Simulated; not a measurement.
# Dielectric response of AlP (110) films, part 3 of 5

Aim: the electronic and static ε of zincblende AlP (110) from films of several thicknesses in a field.

Plane-wave DFT, PBE, built-in PAW (set soft_1); PAW set soft_1 (the session's first sound run).

So far, distance between the outer atoms (Å): step 6 (response with the atoms held, 10 atoms, units 5) 8.21.

### Step 10. Relaxation, 16 atoms, units 8

This step: plane-wave DFT, PBE, built-in PAW (set soft_1); PAW set soft_1.

System of this step: AlP (110), 8 units. The cell holds 16 atoms: 8 Al and 8 P. Its edges and angles: a = 3.861 Å, b = 5.460 Å, c = 31.513 Å, α = 90.0°, β = 90.0°, γ = 90.0°. It derives from AlP (zincblende AlP). Vacuum lies along c.

The next thickness, treated alike, so that differences show the interior and the faces cancel.

File input.yaml:

```yaml
crystal:
  lattice:
    - [3.86080303, 0.0, 0.0]
    - [0.0, 5.46, 0.0]
    - [0.0, 0.0, 31.5128105885]
  atoms:
    - { symbol: Al, position: [0.5, 0.5, 0.2855981371] }
    - { symbol: P, position: [0.0, 0.75, 0.2855981371] }
    - { symbol: Al, position: [0.0, 0.0, 0.3468558122] }
    - { symbol: P, position: [0.5, 0.25, 0.3468558122] }
    - { symbol: Al, position: [0.5, 0.5, 0.4081134873] }
    - { symbol: P, position: [0.0, 0.75, 0.4081134873] }
    - { symbol: Al, position: [0.0, 0.0, 0.4693711624] }
    - { symbol: P, position: [0.5, 0.25, 0.4693711624] }
    - { symbol: Al, position: [0.5, 0.5, 0.5306288376] }
    - { symbol: P, position: [0.0, 0.75, 0.5306288376] }
    - { symbol: Al, position: [0.0, 0.0, 0.5918865127] }
    - { symbol: P, position: [0.5, 0.25, 0.5918865127] }
    - { symbol: Al, position: [0.5, 0.5, 0.6531441878] }
    - { symbol: P, position: [0.0, 0.75, 0.6531441878] }
    - { symbol: Al, position: [0.0, 0.0, 0.7144018629] }
    - { symbol: P, position: [0.5, 0.25, 0.7144018629] }
kpoints:
  mp_grid: { grid: [8, 6, 1] }
hamiltonian:
  xc: pbe
  pseudopotentials: { kind: paw, paw: { folder: soft_1 } }
scf:
  occupations: { method: fixed }
  convergence: { dr2_threshold: 1.0e-09 }
efield:
  axis: 3
  dipole_correction: true
  ramp_position: 0.97
  ramp_width: 0.06
relax:
  f_tol: 0.003
  max_steps: 100
output:
  write_potential: true
  write_density: true
  volumetric_format: npy
```

Launch:

```sh
dft run input.yaml --threads 4 --pin off --max-ram 8192MiB --backend cpu --events-out ev --progress --plain --runs-dir out
```

Numbers of over 12 decimals in the logs are rounded to 6 here.

Output:

```text
[...]
Crystal: 16 atoms, lattice volume = 664.290 Å³
Basis set: ecut = 420 eV, 13011 PW (Γ), exchange–correlation on 54×80×432 points (8 copies of the dense FFT grid, shifted against one another)
Bands: 48, of which v1, the nominal top of the filled ones, is band 32 counted from 1 (31 counted from 0)
Symmetry: 2 space group operations
[...]
- { symbol: Al, position: [0.5, 0.486784, 0.531715] }
    - { symbol: P, position: [0.0, 0.739008, 0.530495] }
    - { symbol: Al, position: [0.0, -0.012402, 0.592267] }
    - { symbol: P, position: [0.5, 0.241891, 0.594188] }
    - { symbol: Al, position: [0.5, 0.483006, 0.658295] }
    - { symbol: P, position: [0.0, 0.735932, 0.654530] }
    - { symbol: Al, position: [0.0, 0.060440, 0.703034] }
    - { symbol: P, position: [0.5, 0.265341, 0.723614] }
[key lines of the parts left out:]
SCF converged after 8 iterations
Free energy (F): -10353.169607 eV
Fermi energy:    -0.379088 eV
Dipole field:    D = -0.000000 V/Å  (p = -0.000001 e·Å, saw-weighted, corrected)
Work function:   Φ+ = 5.6451 eV   Φ− = 5.6451 eV
```

Wall time 1.7 min (4 threads of Arm Neoverse V1, shared host); peak memory 1.2 GiB.

Relaxation path:

```csv
step,energy less that of the first step (eV),largest force component (eV/Å)
1,0.0000,1.3883
2,-0.9297,0.8748
3,-1.3195,0.2372
4,-1.3727,0.0830
5,-1.3752,0.0429
6,-1.3756,0.0030
```

Forces are held to the 2 operations that the run works with; a distortion that breaks them can't arise in this run.

The atoms that moved most (Å):

```csv
atom,dx,dy,dz,length
Al1,0.000,0.330,0.358,0.487
Al15,0.000,0.330,-0.358,0.487
P16,0.000,0.084,0.290,0.302
P2,0.000,0.084,-0.290,0.302
Al3,0.000,-0.093,-0.162,0.187
Al13,0.000,-0.093,0.162,0.187
P14,0.000,-0.077,0.044,0.088
P4,0.000,-0.077,-0.044,0.088
```

The relaxation took 6 steps and lowered the energy by 1.4 eV; the largest force on the free atoms ends at 0.0030 eV/Å.

The gap is 1.19 eV, with the valence edge 5.65 eV and the conduction edge 4.45 eV under the upper vacuum level.

### Step 11. The relaxed film, single point, 16 atoms, units 8

The next thickness, treated alike, so that differences show the interior and the faces cancel.

File input.yaml:

```yaml
crystal:
  lattice:
    - [3.86080303, 0.0, 0.0]
    - [0.0, 5.46, 0.0]
    - [0.0, 0.0, 31.5128105885]
  atoms:
    - { symbol: Al, position: [0.5, 0.5604399887, 0.2969657605] }
    - { symbol: P, position: [0.0, 0.7653405376, 0.2763857239] }
    - { symbol: Al, position: [0.0, -0.0169940169, 0.3417046641] }
    - { symbol: P, position: [0.5, 0.2359317621, 0.3454696666] }
    - { symbol: Al, position: [0.5, 0.4875984199, 0.4077330761] }
    - { symbol: P, position: [0.0, 0.7418907953, 0.4058118866] }
    - { symbol: Al, position: [0.0, -0.0132158783, 0.4682847975] }
    - { symbol: P, position: [0.5, 0.2390083895, 0.4695048761] }
    - { symbol: Al, position: [0.5, 0.486784121, 0.5317152001] }
    - { symbol: P, position: [0.0, 0.7390083889, 0.5304951237] }
    - { symbol: Al, position: [0.0, -0.0124015827, 0.5922669218] }
    - { symbol: P, position: [0.5, 0.2418907944, 0.5941881149] }
    - { symbol: Al, position: [0.5, 0.4830059842, 0.658295334] }
    - { symbol: P, position: [0.0, 0.7359317655, 0.6545303366] }
    - { symbol: Al, position: [0.0, 0.0604399927, 0.7030342402] }
    - { symbol: P, position: [0.5, 0.2653405383, 0.7236142772] }
kpoints:
  mp_grid: { grid: [8, 6, 1] }
hamiltonian:
  xc: pbe
  pseudopotentials: { kind: paw, paw: { folder: soft_1 } }
scf:
  occupations: { method: fixed }
  convergence: { dr2_threshold: 1.0e-09 }
efield:
  axis: 3
  dipole_correction: true
  ramp_position: 0.97
  ramp_width: 0.06
output:
  eigenvalues: true
  write_potential: true
  write_density: true
  volumetric_format: npy
  elf: true
```

Output:

```text
[...]
Crystal: 16 atoms, lattice volume = 664.290 Å³
Basis set: ecut = 420 eV, 13011 PW (Γ)
Bands: 48, of which v1, the nominal top of the filled ones, is band 32 counted from 1 (31 counted from 0)
Symmetry: 2 space group operations
k-points: 20 of 48 (time reversal used)
[...]
k-point 1: bands = [... 28 lower, -0.7100, -0.6212, -0.5852, -0.5730, 1.4781, 1.8192, 2.3080, 2.3833, ... 12 higher]
  k-point 2: bands = [... 28 lower, -0.9805, -0.9702, -0.7816, -0.7042, 1.8707, 2.1396, 2.5394, 2.5880, ... 12 higher]
  k-point 19: bands = [... 28 lower, -1.2354, -1.2354, -0.7918, -0.7918, 1.8348, 1.8348, 2.9041, 2.9042, ... 12 higher]
[key lines of the parts left out:]
SCF converged after 12 iterations
Free energy (F): -10353.170023 eV
Fermi energy:    -0.379087 eV
Dipole field:    D = -0.000009 V/Å  (p = -0.000034 e·Å, saw-weighted, corrected)
Work function:   Φ+ = 5.6452 eV   Φ− = 5.6450 eV
```

Wall time 30 s (4 threads); peak memory 1.4 GiB; 1.9 min of CPU time.

The gap is 1.19 eV, with the valence edge 5.65 eV and the conduction edge 4.45 eV under the upper vacuum level.

### Step 12. Atoms held, 16 atoms, units 8, field 0.05 V/Å

Changes to input.yaml since step 11:

```diff
@@ -29,3 +29,3 @@
   occupations: { method: fixed }
-  convergence: { dr2_threshold: 1.0e-09 }
+  convergence: { dr2_threshold: 1.0e-10 }
 efield:
@@ -35,4 +35,4 @@
   ramp_width: 0.06
+  amplitude: 0.05
 output:
-  eigenvalues: true
   write_potential: true
@@ -40,2 +40 @@
   volumetric_format: npy
-  elf: true
```

Output:

```text
[...]
Crystal: 16 atoms, lattice volume = 664.290 Å³
Basis set: ecut = 420 eV, 13011 PW (Γ)
Bands: 48, of which v1, the nominal top of the filled ones, is band 32 counted from 1 (31 counted from 0)
Symmetry: 2 space group operations
k-points: 20 of 48 (time reversal used)
[...]
k-point 0: bands = [... 28 lower, -0.6420, -0.5283, -0.4698, -0.3754, 1.3227, 1.6704, 2.1577, 2.2497, ... 12 higher]
  k-point 1: bands = [... 28 lower, -0.7116, -0.6270, -0.5771, -0.5702, 1.4764, 1.8200, 2.3051, 2.3830, ... 12 higher]
  k-point 2: bands = [... 28 lower, -0.9916, -0.9513, -0.7905, -0.6951, 1.8681, 2.1413, 2.5260, 2.5993, ... 12 higher]
  k-point 19: bands = [... 28 lower, -1.2537, -1.2158, -0.8244, -0.7591, 1.8021, 1.8671, 2.9014, 2.9056, ... 12 higher]
[key lines of the parts left out:]
SCF converged after 14 iterations
Free energy (F): -10353.172144 eV
Fermi energy:    -0.375445 eV
Dipole field:    D = 0.023114 V/Å  (p = 0.084855 e·Å, saw-weighted, corrected)
```

Elapsed: 29 s, on 4 threads; peak memory 1.4 GiB.

The dipole is 0.0849 e·Å, and the gap on the mesh 1.158 eV.

### Step 13. Single point, 16 atoms, units 8, field -0.05 V/Å

Changes to input.yaml since step 12:

```diff
@@ -35,3 +35,3 @@
   ramp_width: 0.06
-  amplitude: 0.05
+  amplitude: -0.05
 output:
```

Output:

```text
[...]
Crystal: 16 atoms, lattice volume = 664.290 Å³
Basis set: ecut = 420 eV, 13011 PW (Γ)
Bands: 48, of which v1, the nominal top of the filled ones, is band 32 counted from 1 (31 counted from 0)
Symmetry: 2 space group operations
k-points: 20 of 48 (time reversal used)
[...]
k-point 0: bands = [... 28 lower, -0.6420, -0.5283, -0.4698, -0.3754, 1.3227, 1.6704, 2.1577, 2.2497, ... 12 higher]
  k-point 1: bands = [... 28 lower, -0.7116, -0.6270, -0.5771, -0.5702, 1.4764, 1.8200, 2.3051, 2.3830, ... 12 higher]
  k-point 2: bands = [... 28 lower, -0.9916, -0.9513, -0.7905, -0.6951, 1.8681, 2.1413, 2.5260, 2.5993, ... 12 higher]
  k-point 19: bands = [... 28 lower, -1.2537, -1.2158, -0.8244, -0.7591, 1.8021, 1.8671, 2.9014, 2.9056, ... 12 higher]
[key lines of the parts left out:]
SCF converged after 14 iterations
Free energy (F): -10353.172144 eV
Fermi energy:    -0.375446 eV
Dipole field:    D = -0.023116 V/Å  (p = -0.084862 e·Å, saw-weighted, corrected)
```

Elapsed: 30 s, on 4 threads; peak memory 1.3 GiB.

The dipole is -0.0849 e·Å, and the gap on the mesh 1.158 eV.

### Step 14. Response with the atoms held, 16 atoms, units 8

This step: plane-wave DFT, PBE, built-in PAW (set soft_1); response to a field along the normal, atoms held; PAW set soft_1.

Local field over the applied field, running mean. From the potentials at -0.05 and 0.05 V/Å; running mean over 1.93 Å, taken twice. Table of local field over applied field by z:

```csv
z (Å),local field over applied field
4,0.999
5,0.991
6,0.937
7,0.748
8,0.429
9,0.172
10,0.0956
11,0.109
12,0.114
13,0.113
14,0.116
15,0.119
16,0.120
17,0.118
18,0.114
19,0.113
20,0.114
21,0.100
22,0.112
23,0.276
24,0.591
25,0.862
26,0.974
27,0.997
```

The induced dipole is that of a conductor 14.57 Å thick.

### Step 15. Relaxation, 24 atoms, units 12

This step: plane-wave DFT, PBE, built-in PAW (set soft_1); PAW set soft_1.

System of this step: AlP (110), 12 units. The cell holds 24 atoms: 12 Al and 12 P. Its edges and angles: a = 3.861 Å, b = 5.460 Å, c = 39.234 Å, α = 90.0°, β = 90.0°, γ = 90.0°. It derives from AlP (zincblende AlP). Vacuum lies along c.

The next thickness, treated alike, so that differences show the interior and the faces cancel.

File input.yaml:

```yaml
crystal:
  lattice:
    - [3.86080303, 0.0, 0.0]
    - [0.0, 5.46, 0.0]
    - [0.0, 0.0, 39.234416639]
  atoms:
    - { symbol: Al, position: [0.5, 0.5, 0.2293904376] }
    - { symbol: P, position: [0.0, 0.75, 0.2293904376] }
    - { symbol: Al, position: [0.0, 0.0, 0.2785921762] }
    - { symbol: P, position: [0.5, 0.25, 0.2785921762] }
    - { symbol: Al, position: [0.5, 0.5, 0.3277939148] }
    - { symbol: P, position: [0.0, 0.75, 0.3277939148] }
    - { symbol: Al, position: [0.0, 0.0, 0.3769956534] }
    - { symbol: P, position: [0.5, 0.25, 0.3769956534] }
    - { symbol: Al, position: [0.5, 0.5, 0.4261973921] }
    - { symbol: P, position: [0.0, 0.75, 0.4261973921] }
    - { symbol: Al, position: [0.0, 0.0, 0.4753991307] }
    - { symbol: P, position: [0.5, 0.25, 0.4753991307] }
    - { symbol: Al, position: [0.5, 0.5, 0.5246008693] }
    - { symbol: P, position: [0.0, 0.75, 0.5246008693] }
    - { symbol: Al, position: [0.0, 0.0, 0.5738026079] }
    - { symbol: P, position: [0.5, 0.25, 0.5738026079] }
    - { symbol: Al, position: [0.5, 0.5, 0.6230043466] }
    - { symbol: P, position: [0.0, 0.75, 0.6230043466] }
    - { symbol: Al, position: [0.0, 0.0, 0.6722060852] }
    - { symbol: P, position: [0.5, 0.25, 0.6722060852] }
    - { symbol: Al, position: [0.5, 0.5, 0.7214078238] }
    - { symbol: P, position: [0.0, 0.75, 0.7214078238] }
    - { symbol: Al, position: [0.0, 0.0, 0.7706095624] }
    - { symbol: P, position: [0.5, 0.25, 0.7706095624] }
kpoints:
  mp_grid: { grid: [8, 6, 1] }
hamiltonian:
  xc: pbe
  pseudopotentials: { kind: paw, paw: { folder: soft_1 } }
scf:
  occupations: { method: fixed }
  convergence: { dr2_threshold: 1.0e-09 }
efield:
  axis: 3
  dipole_correction: true
  ramp_position: 0.97
  ramp_width: 0.06
relax:
  f_tol: 0.003
  max_steps: 100
output:
  write_potential: true
  write_density: true
  volumetric_format: npy
```

Output:

```text
[...]
Crystal: 24 atoms, lattice volume = 827.061 Å³
Basis set: ecut = 420 eV, 16189 PW (Γ), exchange–correlation on 54×80×540 points (8 copies of the dense FFT grid, shifted against one another)
Bands: 72, of which v1, the nominal top of the filled ones, is band 48 counted from 1 (47 counted from 0)
Symmetry: 2 space group operations
[...]
- { symbol: Al, position: [0.5, 0.490300, 0.625125] }
    - { symbol: P, position: [0.0, 0.742644, 0.624421] }
    - { symbol: Al, position: [0.0, -0.00853178, 0.673990] }
    - { symbol: P, position: [0.5, 0.245835, 0.675391] }
    - { symbol: Al, position: [0.5, 0.486747, 0.726908] }
    - { symbol: P, position: [0.0, 0.739684, 0.723974] }
    - { symbol: Al, position: [0.0, 0.064202, 0.762899] }
    - { symbol: P, position: [0.5, 0.269221, 0.779376] }
[key lines of the parts left out:]
SCF converged after 6 iterations
Free energy (F): -15530.938180 eV
Fermi energy:    0.702395 eV
Dipole field:    D = -0.000001 V/Å  (p = -0.000003 e·Å, saw-weighted, corrected)
Work function:   Φ+ = 5.6371 eV   Φ− = 5.6371 eV
```

Run time: 3.9 min. Hardware: 4 threads; peak memory 1.8 GiB; 15 min of CPU time.

Relaxation path:

```csv
step,energy less that of the first step (eV),largest force component (eV/Å)
1,0.0000,1.3866
2,-0.9265,0.8794
3,-1.3246,0.2370
4,-1.3909,0.0853
5,-1.3930,0.0438
6,-1.3933,0.0075
7,-1.3933,0.0010
```

The run keeps the 2 symmetry operations that it works with, so distortions that break them were not tested.

The atoms that moved most (Å):

```csv
atom,dx,dy,dz,length
Al23,0.000,0.351,-0.303,0.463
Al1,0.000,0.351,0.303,0.463
P2,0.000,0.105,-0.344,0.360
P24,0.000,0.105,0.344,0.360
Al21,0.000,-0.072,0.216,0.228
Al3,0.000,-0.072,-0.216,0.228
P6,0.000,-0.023,-0.125,0.127
P20,0.000,-0.023,0.125,0.127
```

Running mean over 1.93 Å of the planar mean; the ramp of the sawtooth is left out. Electron's electrostatic potential energy less the highest filled level against z:

```csv
z (Å),electron's electrostatic potential energy less the highest filled level (eV)
4,5.64
5,5.63
6,5.60
7,5.01
8,1.17
9,-1.78
10,-2.60
11,-2.70
12,-2.29
13,-2.33
14,-2.28
15,-2.36
16,-2.33
17,-2.36
18,-2.32
19,-2.35
20,-2.33
21,-2.35
22,-2.32
23,-2.34
24,-2.34
25,-2.32
26,-2.30
27,-2.25
28,-2.50
29,-2.83
30,-2.12
31,0.197
32,4.46
33,5.56
34,5.63
35,5.64
```

The relaxation took 7 steps and lowered the energy by 1.4 eV; the largest force on the free atoms ends at 0.0010 eV/Å.

The gap is 1.18 eV, with the valence edge 5.64 eV and the conduction edge 4.46 eV under the upper vacuum level.

### Step 16. Side by side

Times are for 4 threads of Arm Neoverse V1, shared host. The runs compared:

```csv
no.,units,gap by band count (eV),"ionisation energy, upper face (eV)","electron affinity, upper face (eV)",time,memory (GiB)
1,5,0.9878,5.650,4.662,52 s,0.89
2,8,1.190,5.645,4.455,1.7 min,1.2
3,12,1.176,5.637,4.461,3.9 min,1.8
```

The runs together. Valence density, planar mean against z:

```csv
z (Å),5 (e/Å³),8 (e/Å³),12 (e/Å³)
4.5,6.4e-6,7.4e-6,8.7e-6
5.0,2.6e-5,3.0e-5,3.5e-5
5.5,1.1e-4,1.3e-4,1.5e-4
6.0,4.4e-4,5.1e-4,5.9e-4
6.5,0.00184,0.00212,0.00250
7.0,0.00749,0.00856,0.0101
7.5,0.0305,0.0347,0.0400
8.0,0.0973,0.106,0.115
8.5,0.165,0.168,0.172
9.0,0.193,0.193,0.195
9.5,0.184,0.181,0.179
10.0,0.185,0.186,0.190
10.5,0.211,0.210,0.210
11.0,0.202,0.202,0.202
11.5,0.195,0.196,0.193
12.0,0.182,0.188,0.190
12.5,0.198,0.199,0.198
13.0,0.196,0.197,0.197
13.5,0.192,0.188,0.186
14.0,0.185,0.184,0.187
14.5,0.202,0.198,0.198
15.0,0.208,0.198,0.199
15.5,0.201,0.192,0.189
16.0,0.176,0.192,0.193
16.5,0.194,0.198,0.198
17.0,0.180,0.198,0.199
17.5,0.134,0.185,0.185
18.0,0.0531,0.187,0.193
18.5,0.0142,0.197,0.197
19.0,0.00340,0.199,0.199
19.5,8.4e-4,0.189,0.186
20.0,2.0e-4,0.196,0.196
20.5,4.9e-5,0.202,0.197
21.0,1.2e-5,0.211,0.199
21.5,2.9e-6,0.187,0.183
22.0,7.2e-7,0.180,0.196
22.5,0,0.193,0.197
23.0,0,0.169,0.199
23.5,0,0.107,0.185
24.0,0,0.0358,0.199
24.5,0,0.00923,0.197
25.0,0,0.00219,0.197
25.5,0,5.4e-4,0.180
```

### Step 17. The relaxed film, single point, 24 atoms, units 12

The next thickness, treated alike, so that differences show the interior and the faces cancel.

File input.yaml:

```yaml
crystal:
  lattice:
    - [3.86080303, 0.0, 0.0]
    - [0.0, 5.46, 0.0]
    - [0.0, 0.0, 39.234416639]
  atoms:
    - { symbol: Al, position: [0.5, 0.5642020017, 0.2371013052] }
    - { symbol: P, position: [0.0, 0.7692213781, 0.2206242717] }
    - { symbol: Al, position: [0.0, -0.0132527507, 0.2730921546] }
    - { symbol: P, position: [0.5, 0.2396840021, 0.27602636] }
    - { symbol: Al, position: [0.5, 0.4914682274, 0.3260104723] }
    - { symbol: P, position: [0.0, 0.7458346637, 0.3246090677] }
    - { symbol: Al, position: [0.0, -0.0096994988, 0.3748746237] }
    - { symbol: P, position: [0.5, 0.2426438297, 0.3755790283] }
    - { symbol: Al, position: [0.5, 0.4915658173, 0.4253354746] }
    - { symbol: P, position: [0.0, 0.7436357369, 0.4249895627] }
    - { symbol: Al, position: [0.0, -0.0086999531, 0.4749287017] }
    - { symbol: P, position: [0.5, 0.2433965622, 0.4751672742] }
    - { symbol: Al, position: [0.5, 0.4913000461, 0.5250712979] }
    - { symbol: P, position: [0.0, 0.7433965625, 0.5248327281] }
    - { symbol: Al, position: [0.0, -0.0084341873, 0.5746645253] }
    - { symbol: P, position: [0.5, 0.243635735, 0.575010439] }
    - { symbol: Al, position: [0.5, 0.4903004956, 0.6251253765] }
    - { symbol: P, position: [0.0, 0.7426438265, 0.6244209715] }
    - { symbol: Al, position: [0.0, -0.0085317782, 0.6739895278] }
    - { symbol: P, position: [0.5, 0.2458346597, 0.675390931] }
    - { symbol: Al, position: [0.5, 0.4867472464, 0.7269078457] }
    - { symbol: P, position: [0.0, 0.7396839984, 0.7239736382] }
    - { symbol: Al, position: [0.0, 0.0642020005, 0.7628986946] }
    - { symbol: P, position: [0.5, 0.2692213785, 0.7793757278] }
kpoints:
  mp_grid: { grid: [8, 6, 1] }
hamiltonian:
  xc: pbe
  pseudopotentials: { kind: paw, paw: { folder: soft_1 } }
scf:
  occupations: { method: fixed }
  convergence: { dr2_threshold: 1.0e-09 }
efield:
  axis: 3
  dipole_correction: true
  ramp_position: 0.97
  ramp_width: 0.06
output:
  eigenvalues: true
  dos: { projected: true, e_range: [-7, 7] }
  write_potential: true
  write_density: true
  volumetric_format: npy
checkpoint:
  write: end12.run
  compress: false
  write_wavefunctions: false
```

Output:

```text
[...]
Crystal: 24 atoms, lattice volume = 827.061 Å³
Basis set: ecut = 420 eV, 16189 PW (Γ)
Bands: 72, of which v1, the nominal top of the filled ones, is band 48 counted from 1 (47 counted from 0)
Symmetry: 2 space group operations
k-points: 20 of 48 (time reversal used)
[...]
k-point 0: bands = [... 44 lower, 0.5900, 0.6090, 0.6716, 0.7024, 2.3465, 2.5805, 2.8817, 3.1861, ... 20 higher]
  k-point 1: bands = [... 44 lower, 0.4823, 0.4851, 0.4875, 0.5010, 2.5068, 2.7326, 3.0366, 3.3530, ... 20 higher]
  k-point 2: bands = [... 44 lower, 0.1044, 0.1117, 0.3340, 0.3479, 2.9218, 3.1044, 3.4069, 3.6240, ... 20 higher]
  k-point 19: bands = [... 44 lower, -0.1162, -0.1162, 0.2896, 0.2897, 2.9087, 2.9088, 3.7028, 3.7028, ... 20 higher]
[key lines of the parts left out:]
SCF converged after 13 iterations
Free energy (F): -15530.938763 eV
Fermi energy:    0.702403 eV
Dipole field:    D = 0.000007 V/Å  (p = 0.000031 e·Å, saw-weighted, corrected)
Work function:   Φ+ = 5.6369 eV   Φ− = 5.6372 eV
```

The job ended after 67 s (4 threads; peak memory 2.2 GiB; 4.4 min of CPU time).

Running mean over 1.93 Å of the planar mean; the ramp of the sawtooth is left out. Electron's electrostatic potential energy less the highest filled level against z:

(Unchanged from step 15.)

The gap is 1.18 eV, with the valence edge 5.64 eV and the conduction edge 4.46 eV under the upper vacuum level.

(Part 3 of 5 ends here.)

[Logs are printed without paths, hosts, clocks, repeated set-up lines and the standing remarks that a program may print on its own settings, such as how far it seeks lower states.]

[Hosts, paths, dates, database ids (printed as entryN), source tags and the programs' standing remarks are cut or masked in the printed files.]

[Maps of the electrostatic potential energy from the program leave out the sawtooth potential of an applied field or a dipole correction, so their vacuum need not be flat; planar profiles and work functions include it.]
